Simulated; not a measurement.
# Photoemission of amorphous Si, part 4 of 6

How wide do site differences make the core lines of amorphous Si?

DFT, PBE, plane-wave PAW, scalar-relativistic; PAW set soft_1.

So far. Step 4 (Dynamics at 1540 K): Beyond half the shortest lattice vector, 4.5 Å, g(r) counts periodic images.

### Step 5. Dynamics at 300 K

A short run with the thermostat set to 300 K, starting from rest and too brief to equilibrate, lets it settle further; the cutoff and mesh are cut down, since only a plausible structure is wanted.

input.yaml

```yaml
crystal:
  lattice:
    - [9.030263927, 0.0, 0.0]
    - [0.0, 9.030263927, 0.0]
    - [0.0, 0.0, 9.030263927]
  atoms:
    - { symbol: Si, position: [-0.0929695572, 0.3133158663, 0.8648651008] }
    - { symbol: Si, position: [0.1325095753, -0.3864992057, 0.7395883084] }
    - { symbol: Si, position: [0.1675775516, 0.9597620384, 0.7686492171] }
    - { symbol: Si, position: [0.1399768617, 0.2503892397, 0.6885292684] }
    - { symbol: Si, position: [0.165853893, 0.0226728559, 0.4743781788] }
    - { symbol: Si, position: [1.0561362763, 0.5218373115, -0.7522949058] }
    - { symbol: Si, position: [0.9403121625, 0.2970151808, 0.1341414676] }
    - { symbol: Si, position: [0.3956081943, 0.5515291447, -0.0093952643] }
    - { symbol: Si, position: [0.1614861969, 0.3581591905, 0.9560481392] }
    - { symbol: Si, position: [0.7188347413, 0.667488454, -0.0156361896] }
    - { symbol: Si, position: [0.0742042871, 1.0437406223, 1.0156404383] }
    - { symbol: Si, position: [0.4199322867, 0.8608123917, 0.7426765589] }
    - { symbol: Si, position: [1.0138929065, 0.8057436409, 0.3378079984] }
    - { symbol: Si, position: [-0.014679698, 1.4342211396, 0.5979736555] }
    - { symbol: Si, position: [0.360630364, 1.3397041145, 0.6238006637] }
    - { symbol: Si, position: [0.7532580715, 0.7934498416, 0.730251411] }
    - { symbol: Si, position: [0.7504780996, 0.8539062423, 1.2798445061] }
    - { symbol: Si, position: [-0.0435691089, 0.1370126409, 0.3557766488] }
    - { symbol: Si, position: [-0.2784605959, 1.2185446927, 0.5165191909] }
    - { symbol: Si, position: [1.1883783551, 0.3125667356, 0.3789071479] }
    - { symbol: Si, position: [0.5844104778, 0.3707754304, 0.7370184397] }
    - { symbol: Si, position: [0.7820149025, 0.5827339703, 0.2524857547] }
    - { symbol: Si, position: [1.0280653195, 0.81828837, 0.6030495524] }
    - { symbol: Si, position: [0.4124383735, 0.5871035826, 0.7182730198] }
    - { symbol: Si, position: [0.6964583143, 0.5933992159, 1.6137691626] }
    - { symbol: Si, position: [0.2241513868, 0.8351439958, 0.1090992335] }
    - { symbol: Si, position: [0.7059843358, 0.1009668073, 0.8729775677] }
    - { symbol: Si, position: [-0.185403665, 0.884815046, 1.0055211333] }
    - { symbol: Si, position: [0.3983125769, 0.1880301978, -0.0254632464] }
    - { symbol: Si, position: [-0.3823237553, 0.9696784188, 0.5850948301] }
    - { symbol: Si, position: [0.4906324163, 0.8513031227, 1.026189703] }
    - { symbol: Si, position: [0.4035044979, 0.3578560953, 0.2018365862] }
    - { symbol: Si, position: [0.6633840787, 0.3800361315, 1.0182235193] }
    - { symbol: Si, position: [0.0501595064, 0.6759819964, 1.0078281927] }
    - { symbol: Si, position: [0.6381224151, 0.0401599761, 0.1479591192] }
    - { symbol: Si, position: [0.5840235295, 0.3820096145, 0.3583338955] }
kpoints:
  mp_grid: { grid: [1, 1, 1] }
scf:
  occupations: { method: fermi_dirac, width: 0.1 }
  n_extra_bands: 24
hamiltonian:
  xc: pbe
  pseudopotentials: { kind: paw, paw: { folder: soft_1 } }
output:
  forces: true
basis:
  ecutwfc: 320
md:
  timestep: 2.5
  n_steps: 264
  ensemble: nvt_langevin
  temperature: 300
  seed: 1
```

The run is started by

```bash
dft run input.yaml --threads 8 --pin off --max-ram 23552MiB --backend cpu --events-out ev --progress --plain --runs-dir out
```

Numbers of over 12 decimals in the logs are rounded to 6 here.

Output:

```text
[...]
Crystal: 36 atoms, lattice volume = 736.379 Å³
Basis set: ecut = 320 eV, 9627 PW (Γ), exchange–correlation on 108×108×108 points (8 copies of the dense FFT grid, shifted against one another)
Bands: 96, of which v1, the nominal top of the filled ones, is band 72 counted from 1 (71 counted from 0)
Symmetry: 1 space group operations
k-points: 1
[...]
SCF iter   1: F=—  HF=-22878.376637 eV  |F-HF|=—  |Δ(HF+E_count)|=         —  Δρ=2.91e-2  dr2=8.95e0  ethr=3.10e-3  ⟨swp⟩=8.0  Hψ=555  notcnv=0
[...]
SCF iter  13: F=-22876.170416 eV  HF=-22876.170416 eV  |F-HF|=5.83e-9  |Δ(HF+E_count)|=   3.42e-8  Δρ=6.67e-7  dr2=1.79e-8  ethr=2.50e-11  ⟨swp⟩=5.0  Hψ=336  notcnv=0
SCF 1 converged in 13 iterations: F = -22876.170416 eV  dr2 = 1.79e-8
[...]
md step     0: t =     0.00 fs  T =     0.0 K  F+E_penalty+E_count = -22876.17041558 eV  E_kin = 0.000000 eV  (13 SCF iters)
[...]
SCF iter   7: F=-22876.288979 eV  HF=-22876.288979 eV  |F-HF|=5.70e-9  |Δ(HF+E_count)|=   5.25e-9  Δρ=6.74e-7  dr2=1.11e-8  ethr=1.74e-11  ⟨swp⟩=4.0  Hψ=315  notcnv=0
SCF 2 converged in 7 iterations: F = -22876.288979 eV  dr2 = 1.11e-8
md step     1: t =     2.50 fs  T =    38.7 K  F+E_penalty+E_count = -22876.28897856 eV  E_kin = 0.180252 eV  (7 SCF iters)
[...]
SCF iter   8: F=-22876.601427 eV  HF=-22876.601427 eV  |F-HF|=1.91e-9  |Δ(HF+E_count)|=  7.57e-10  Δρ=7.53e-7  dr2=9.99e-9  ethr=1.14e-11  ⟨swp⟩=3.0  Hψ=381  notcnv=0
SCF 3 converged in 8 iterations: F = -22876.601427 eV  dr2 = 9.99e-9
[...]
md step     2: t =     5.00 fs  T =   108.7 K  F+E_penalty+E_count = -22876.60142663 eV  E_kin = 0.505754 eV  (8 SCF iters)
[... from here on, the SCF cycles and remarks between the steps are left out ...]
md step     3: t =     7.50 fs  T =   218.8 K  F+E_penalty+E_count = -22877.05653408 eV  E_kin = 1.018214 eV  (8 SCF iters)
md step     4: t =    10.00 fs  T =   323.5 K  F+E_penalty+E_count = -22877.58967792 eV  E_kin = 1.505155 eV  (8 SCF iters)
md step     5: t =    12.50 fs  T =   432.2 K  F+E_penalty+E_count = -22878.11646022 eV  E_kin = 2.010959 eV  (7 SCF iters)
md step     6: t =    15.00 fs  T =   516.8 K  F+E_penalty+E_count = -22878.59292758 eV  E_kin = 2.405074 eV  (7 SCF iters)
md step     7: t =    17.50 fs  T =   571.2 K  F+E_penalty+E_count = -22878.99374600 eV  E_kin = 2.658138 eV  (6 SCF iters)
md step     8: t =    20.00 fs  T =   626.7 K  F+E_penalty+E_count = -22879.30464714 eV  E_kin = 2.916468 eV  (6 SCF iters)
md step     9: t =    22.50 fs  T =   656.6 K  F+E_penalty+E_count = -22879.51799922 eV  E_kin = 3.055277 eV  (7 SCF iters)
md step    10: t =    25.00 fs  T =   663.7 K  F+E_penalty+E_count = -22879.63976957 eV  E_kin = 3.088267 eV  (9 SCF iters)
md step    11: t =    27.50 fs  T =   667.2 K  F+E_penalty+E_count = -22879.68635054 eV  E_kin = 3.104771 eV  (7 SCF iters)
md step    12: t =    30.00 fs  T =   621.2 K  F+E_penalty+E_count = -22879.66202961 eV  E_kin = 2.890487 eV  (6 SCF iters)
md step    13: t =    32.50 fs  T =   598.2 K  F+E_penalty+E_count = -22879.57871148 eV  E_kin = 2.783626 eV  (7 SCF iters)
md step    14: t =    35.00 fs  T =   575.4 K  F+E_penalty+E_count = -22879.46526501 eV  E_kin = 2.677397 eV  (7 SCF iters)
md step    15: t =    37.50 fs  T =   534.1 K  F+E_penalty+E_count = -22879.34804310 eV  E_kin = 2.485420 eV  (7 SCF iters)
md step    16: t =    40.00 fs  T =   518.5 K  F+E_penalty+E_count = -22879.24272550 eV  E_kin = 2.412862 eV  (7 SCF iters)
md step    17: t =    42.50 fs  T =   503.0 K  F+E_penalty+E_count = -22879.16301965 eV  E_kin = 2.340550 eV  (6 SCF iters)
md step    18: t =    45.00 fs  T =   477.8 K  F+E_penalty+E_count = -22879.12538970 eV  E_kin = 2.223380 eV  (6 SCF iters)
md step    19: t =    47.50 fs  T =   453.0 K  F+E_penalty+E_count = -22879.14462100 eV  E_kin = 2.108045 eV  (7 SCF iters)
md step    20: t =    50.00 fs  T =   449.9 K  F+E_penalty+E_count = -22879.21340895 eV  E_kin = 2.093640 eV  (8 SCF iters)
md step    21: t =    52.50 fs  T =   454.1 K  F+E_penalty+E_count = -22879.32638772 eV  E_kin = 2.113197 eV  (6 SCF iters)
md step    22: t =    55.00 fs  T =   473.8 K  F+E_penalty+E_count = -22879.47490094 eV  E_kin = 2.204688 eV  (7 SCF iters)
md step    23: t =    57.50 fs  T =   474.9 K  F+E_penalty+E_count = -22879.64180370 eV  E_kin = 2.209958 eV  (7 SCF iters)
md step    24: t =    60.00 fs  T =   516.4 K  F+E_penalty+E_count = -22879.80880387 eV  E_kin = 2.403163 eV  (6 SCF iters)
md step    25: t =    62.50 fs  T =   561.5 K  F+E_penalty+E_count = -22879.96877423 eV  E_kin = 2.612703 eV  (7 SCF iters)
md step    26: t =    65.00 fs  T =   597.9 K  F+E_penalty+E_count = -22880.11826085 eV  E_kin = 2.782232 eV  (7 SCF iters)
md step    27: t =    67.50 fs  T =   615.3 K  F+E_penalty+E_count = -22880.23871492 eV  E_kin = 2.863109 eV  (6 SCF iters)
md step    28: t =    70.00 fs  T =   628.0 K  F+E_penalty+E_count = -22880.32100580 eV  E_kin = 2.922511 eV  (6 SCF iters)
md step    29: t =    72.50 fs  T =   645.5 K  F+E_penalty+E_count = -22880.36176505 eV  E_kin = 3.003571 eV  (6 SCF iters)
md step    30: t =    75.00 fs  T =   614.0 K  F+E_penalty+E_count = -22880.36327964 eV  E_kin = 2.857256 eV  (9 SCF iters)
md step    31: t =    77.50 fs  T =   589.8 K  F+E_penalty+E_count = -22880.34197361 eV  E_kin = 2.744615 eV  (8 SCF iters)
md step    32: t =    80.00 fs  T =   564.2 K  F+E_penalty+E_count = -22880.30289731 eV  E_kin = 2.625646 eV  (7 SCF iters)
md step    33: t =    82.50 fs  T =   545.3 K  F+E_penalty+E_count = -22880.25077814 eV  E_kin = 2.537291 eV  (7 SCF iters)
md step    34: t =    85.00 fs  T =   519.8 K  F+E_penalty+E_count = -22880.19768273 eV  E_kin = 2.419018 eV  (8 SCF iters)
md step    35: t =    87.50 fs  T =   489.9 K  F+E_penalty+E_count = -22880.14821279 eV  E_kin = 2.279547 eV  (6 SCF iters)
md step    36: t =    90.00 fs  T =   461.2 K  F+E_penalty+E_count = -22880.10936526 eV  E_kin = 2.146062 eV  (8 SCF iters)
md step    37: t =    92.50 fs  T =   445.3 K  F+E_penalty+E_count = -22880.08268812 eV  E_kin = 2.072022 eV  (8 SCF iters)
md step    38: t =    95.00 fs  T =   428.1 K  F+E_penalty+E_count = -22880.06599788 eV  E_kin = 1.992092 eV  (7 SCF iters)
md step    39: t =    97.50 fs  T =   393.9 K  F+E_penalty+E_count = -22880.06042462 eV  E_kin = 1.833183 eV  (7 SCF iters)
[...]
md step    69: t =   172.50 fs  T =   476.1 K  F+E_penalty+E_count = -22881.36461071 eV  E_kin = 2.215523 eV  (5 SCF iters)
md step    70: t =   175.00 fs  T =   464.4 K  F+E_penalty+E_count = -22881.39934500 eV  E_kin = 2.160915 eV  (7 SCF iters)
md step    71: t =   177.50 fs  T =   454.9 K  F+E_penalty+E_count = -22881.43068958 eV  E_kin = 2.116684 eV  (5 SCF iters)
md step    72: t =   180.00 fs  T =   427.7 K  F+E_penalty+E_count = -22881.45864146 eV  E_kin = 1.990322 eV  (5 SCF iters)
md step    73: t =   182.50 fs  T =   428.5 K  F+E_penalty+E_count = -22881.49015221 eV  E_kin = 1.994014 eV  (5 SCF iters)
md step    74: t =   185.00 fs  T =   443.7 K  F+E_penalty+E_count = -22881.52826554 eV  E_kin = 2.064528 eV  (5 SCF iters)
md step    75: t =   187.50 fs  T =   458.1 K  F+E_penalty+E_count = -22881.56509910 eV  E_kin = 2.131673 eV  (6 SCF iters)
md step    76: t =   190.00 fs  T =   464.0 K  F+E_penalty+E_count = -22881.59421921 eV  E_kin = 2.159017 eV  (5 SCF iters)
md step    77: t =   192.50 fs  T =   465.0 K  F+E_penalty+E_count = -22881.61342597 eV  E_kin = 2.164041 eV  (5 SCF iters)
md step    78: t =   195.00 fs  T =   471.7 K  F+E_penalty+E_count = -22881.62749570 eV  E_kin = 2.195174 eV  (5 SCF iters)
md step    79: t =   197.50 fs  T =   456.7 K  F+E_penalty+E_count = -22881.62924898 eV  E_kin = 2.125193 eV  (5 SCF iters)
[...]
SCF iter   8: F=-22881.622387 eV  HF=-22881.622387 eV  |F-HF|=1.39e-9  |Δ(HF+E_count)|=   1.72e-8  Δρ=3.79e-7  dr2=4.49e-9  ethr=2.50e-11  ⟨swp⟩=5.0  Hψ=295  notcnv=0
SCF 81 converged in 8 iterations: F = -22881.622387 eV  dr2 = 4.49e-9
md step    80: t =   200.00 fs  T =   422.5 K  F+E_penalty+E_count = -22881.62238677 eV  E_kin = 1.966154 eV  (8 SCF iters)
SCF iter   1: F=—  HF=-22881.630770 eV  |F-HF|=—  |Δ(HF+E_count)|=         —  Δρ=1.39e-4  dr2=2.20e-4  ethr=8.43e-7  ⟨swp⟩=3.0  Hψ=282  notcnv=0
[...]
SCF iter   5: F=-22881.630693 eV  HF=-22881.630693 eV  |F-HF|=6.67e-9  |Δ(HF+E_count)|=   2.27e-8  Δρ=1.08e-6  dr2=3.24e-8  ethr=2.50e-11  ⟨swp⟩=5.0  Hψ=342  notcnv=0
SCF 82 converged in 5 iter
```

It took 3.1 min on 8 threads of Arm Neoverse V1, shared host; peak memory 0.49 GiB; 20 min of CPU time.

Rows from the run:

```tsv
time (fs)	T (K)	potential (meV/atom)
0.0	0	0.0
45.0	478	-82.1
87.5	490	-110.5
132.5	410	-128.1
175.0	464	-145.2
220.0	427	-159.7
265.0	426	-180.2
307.5	377	-188.4
352.5	356	-195.4
395.0	373	-203.3
440.0	372	-197.5
485.0	421	-195.1
527.5	416	-213.2
572.5	369	-208.3
615.0	306	-206.5
660.0	362	-219.5
```

Mean square displacement at the end: Si 0.86 Å².

Positions (Å) and forces (eV/Å) at 660.0 fs:

```xyz
36
Lattice="9.030 0.000 0.000 0.000 9.030 0.000 0.000 0.000 9.030" Properties=species:S:1:pos:R:3:forces:R:3 pbc="T T T"
Si   -1.876    4.177    7.804   -0.160    0.006    0.641
Si    1.066   -4.205    6.004   -0.011   -0.279   -0.090
Si    0.515    9.152    7.799   -0.039   -0.388   -0.182
Si    0.697    2.053    6.144   -0.210    0.005   -0.721
Si    2.017    0.042    5.398   -0.017   -0.018    0.214
Si    9.072    5.032   -7.155   -0.053   -0.239    0.566
Si    8.949    1.836    1.602    0.090    0.301   -0.909
Si    3.746    5.268   -0.393    0.364   -0.489    0.414
Si    0.806    2.736    8.393    0.578   -0.044    1.376
Si    6.062    5.476    0.432   -0.153   -0.191   -1.065
Si    0.466    8.450   10.162    0.226   -0.139   -0.843
Si    4.296    8.140    6.214   -0.169   -0.486   -0.085
Si    9.169    7.207    3.024   -0.331   -0.178    0.352
Si   -0.903   12.836    4.710    0.145   -0.148    0.034
Si    3.098   12.584    5.081   -0.557    0.334   -0.722
Si    7.459    7.470    6.364   -0.010    0.024    0.103
Si    6.683    7.686   12.002    0.284   -0.177    0.196
Si    0.305    1.325    3.861    0.290   -0.198    0.434
Si   -2.721   11.303    5.125    0.171    0.192    0.228
Si   10.511    3.491    2.970   -0.242   -0.390   -0.092
Si    4.504    3.051    6.946    0.727   -0.489    0.705
Si    6.679    5.248    2.675    0.061   -0.453    0.645
Si    9.692    7.121    5.450    0.070    0.330    0.152
Si    4.125    5.540    6.136   -0.329    0.895   -0.289
Si    6.477    5.250   14.750    0.141    0.607   -0.069
Si    2.038    7.047   -0.407   -0.689    0.954    0.307
Si    6.577    1.838    7.882   -0.021    0.273    0.000
Si   -1.737    7.389    8.746    0.799    0.206   -0.473
Si    3.269    1.879   -0.478   -0.380   -0.293   -0.130
Si   -2.705    8.910    5.014   -0.445   -0.337    0.030
Si    3.943    8.507    8.622    0.225    0.399   -0.168
Si    3.445    3.414    1.284    0.170    0.251    0.218
Si    6.487    2.021   10.330    0.209    0.873    0.152
Si    0.425    5.198    8.475   -0.130   -0.452   -0.345
Si    5.988   -0.247    0.932   -0.398   -0.134    0.041
Si    5.381    3.271    3.074   -0.207   -0.128   -0.625
```

From the last frames. The pair distribution g(r), Si–Si by r; read off at these points:

```tsv
r (Å)	pair distribution g(r), Si–Si
0.04	0
0.19	0
0.34	0
0.49	0
0.71	0
0.86	0
1.01	0
1.16	0
1.31	0
1.46	0
1.61	0
1.76	0
1.99	0
2.14	0
2.29	0.835
2.44	3.65
2.51	3.68
2.59	1.89
2.74	0.382
2.89	0.470
3.11	0.529
3.26	0.665
3.41	0.880
3.56	1.13
3.71	1.20
3.79	1.73
3.86	1.21
4.01	1.68
4.24	1.20
4.39	0.947
4.54	0.842
4.69	0.501
4.84	0.766
4.99	0.685
5.14	0.908
5.29	0.889
5.51	1.22
5.66	0.968
5.81	1.20
5.89	1.57
5.96	1.38
```

Beyond half the shortest lattice vector, 4.5 Å, g(r) counts periodic images.

This step gave:

- free energy: -22884.0727 eV
- energy at zero smearing: -22884.0329 eV
- smearing term TS: 0.07954 eV
- Fermi energy: 6.015 eV
- gap on the k-mesh: 0.6153 eV

### Step 6. Relaxation

The quenched cell is relaxed to a local minimum.

input.yaml

```yaml
crystal:
  lattice:
    - [9.030263927, 0.0, 0.0]
    - [0.0, 9.030263927, 0.0]
    - [0.0, 0.0, 9.030263927]
  atoms:
    - { symbol: Si, position: [-0.2077833368, 0.4625794856, 0.8641544951] }
    - { symbol: Si, position: [0.1179959476, -0.4656401735, 0.6648633066] }
    - { symbol: Si, position: [0.0570570923, 1.0135278752, 0.8636777666] }
    - { symbol: Si, position: [0.0771700798, 0.2273339521, 0.6803726215] }
    - { symbol: Si, position: [0.2233082563, 0.0046624665, 0.5978165968] }
    - { symbol: Si, position: [1.0045810338, 0.5572734985, -0.7923090009] }
    - { symbol: Si, position: [0.9909535892, 0.2033280057, 0.1774249885] }
    - { symbol: Si, position: [0.4147927011, 0.5833490693, -0.0434786851] }
    - { symbol: Si, position: [0.0892502072, 0.3029403141, 0.9294675042] }
    - { symbol: Si, position: [0.671350198, 0.6063880405, 0.0478635963] }
    - { symbol: Si, position: [0.0515565729, 0.9357720181, 1.1253116165] }
    - { symbol: Si, position: [0.4757757361, 0.9013654301, 0.688087909] }
    - { symbol: Si, position: [1.0153510796, 0.798073888, 0.3349215784] }
    - { symbol: Si, position: [-0.1000344339, 1.4214404102, 0.5215249604] }
    - { symbol: Si, position: [0.3431000847, 1.3935534802, 0.5626687783] }
    - { symbol: Si, position: [0.8259732225, 0.8272462335, 0.7047714665] }
    - { symbol: Si, position: [0.7400171759, 0.8511643142, 1.3290695657] }
    - { symbol: Si, position: [0.0338274009, 0.1467452289, 0.427535575] }
    - { symbol: Si, position: [-0.3013705653, 1.2516250047, 0.5675697864] }
    - { symbol: Si, position: [1.1639666448, 0.386552651, 0.3289470309] }
    - { symbol: Si, position: [0.4987856411, 0.3379187811, 0.7692285069] }
    - { symbol: Si, position: [0.7396178343, 0.5811685491, 0.2961917265] }
    - { symbol: Si, position: [1.0732553463, 0.7886155796, 0.6035495151] }
    - { symbol: Si, position: [0.4568340996, 0.613532923, 0.6794644275] }
    - { symbol: Si, position: [0.7172496461, 0.5813735368, 1.6334203372] }
    - { symbol: Si, position: [0.2256788553, 0.7804286188, -0.0450921757] }
    - { symbol: Si, position: [0.7283199577, 0.2035152175, 0.8728117054] }
    - { symbol: Si, position: [-0.1923710193, 0.81827798, 0.968566077] }
    - { symbol: Si, position: [0.3619643092, 0.2080581542, -0.0528969291] }
    - { symbol: Si, position: [-0.2995313926, 0.9867327335, 0.5552981326] }
    - { symbol: Si, position: [0.4366569485, 0.9420357474, 0.9548393491] }
    - { symbol: Si, position: [0.381546329, 0.3780215613, 0.1421711179] }
    - { symbol: Si, position: [0.7183704507, 0.2238335299, 1.143979219] }
    - { symbol: Si, position: [0.0470171409, 0.5756030171, 0.9385472589] }
    - { symbol: Si, position: [0.6630739254, -0.0273859072, 0.1032553188] }
    - { symbol: Si, position: [0.5959024584, 0.3621996278, 0.3404156781] }
kpoints:
  mp_grid: { grid: [2, 2, 2] }
scf:
  occupations: { method: fermi_dirac, width: 0.03 }
  n_extra_bands: 26
hamiltonian:
  xc: pbe
  pseudopotentials: { kind: paw, paw: { folder: soft_1 } }
output:
  forces: true
relax:
  f_tol: 0.05
  max_steps: 60
```

Output:

```text
[...]
Crystal: 36 atoms, lattice volume = 736.379 Å³
Basis set: ecut = 420 eV, 14363 PW (Γ), exchange–correlation on 128×128×128 points (8 copies of the dense FFT grid, shifted against one another)
Bands: 98, of which v1, the nominal top of the filled ones, is band 72 counted from 1 (71 counted from 0)
Symmetry: 1 space group operations
[...]
k-points: 8
[...]
- { symbol: Si, position: [0.244705, -0.019208, 0.577564] }
    - { symbol: Si, position: [0.962860, 0.496079, -0.698617] }
    - { symbol: Si, position: [1.004460, 0.147551, 0.176101] }
    - { symbol: Si, position: [0.414558, 0.614820, -0.022424] }
[...]
- { symbol: Si, position: [0.748329, 0.205026, 1.131326] }
    - { symbol: Si, position: [0.064243, 0.507355, 0.958201] }
    - { symbol: Si, position: [0.644285, -0.031114, 0.123479] }
    - { symbol: Si, position: [0.583310, 0.340169, 0.282820] }
[key lines of the parts left out:]
SCF converged after 8 iterations
Free energy (F): -22876.452990 eV
Fermi energy:    6.138814 eV
```

Elapsed: 1.8 min, on 8 threads; peak memory 2.9 GiB.

Relaxation path (22 of 25):

```tsv
step	energy less that of the first step (eV)	largest force component (eV/Å)
1	0.0000	1.3916
2	-1.9598	0.7616
3	-2.8357	0.8636
4	-3.3086	0.7365
6	-3.8114	0.2477
7	-3.9218	0.2608
8	-3.9990	0.3102
9	-4.0400	0.1809
10	-4.0657	0.0758
11	-4.0743	0.0645
12	-4.0813	0.0466
14	-4.0924	0.0519
15	-4.1019	0.0933
16	-4.1146	0.1625
17	-4.1437	0.1130
18	-4.1911	0.1704
19	-4.2033	0.3077
20	-4.2410	0.4174
22	-4.2964	0.2412
23	-4.3148	0.1214
24	-4.3258	0.0591
25	-4.3335	0.0382
```

The atoms that moved most (Å):

```tsv
atom	dx	dy	dz	length
Si6	-0.377	-0.553	0.846	1.078
Si18	0.803	0.231	0.005	0.836
Si4	-0.141	0.784	-0.226	0.828
Si3	0.467	-0.330	-0.567	0.805
Si13	-0.551	-0.368	0.056	0.664
Si34	0.156	-0.616	0.177	0.660
Si9	-0.003	-0.631	-0.144	0.647
Si19	-0.469	-0.107	-0.416	0.636
```

Numbers from this step:

- free energy: -22876.4530 eV
- energy at zero smearing: -22876.4377 eV
- smearing term TS: 0.03065 eV
- Fermi energy: 6.139 eV

The relaxation ends 120 meV an atom lower, with a largest force component of 0.038 eV/Å.

[end of part 4 of 6]

[Logs are printed without paths, hosts, clocks, repeated set-up lines and the standing remarks that a program may print on its own settings, such as how far it seeks lower states.]

[Hosts, paths, dates, database ids (printed as entryN), source tags and the programs' standing remarks are cut or masked in the printed files.]

[Maps of the electrostatic potential energy from the program leave out the sawtooth potential of an applied field or a dipole correction, so their vacuum need not be flat; work functions include it.]
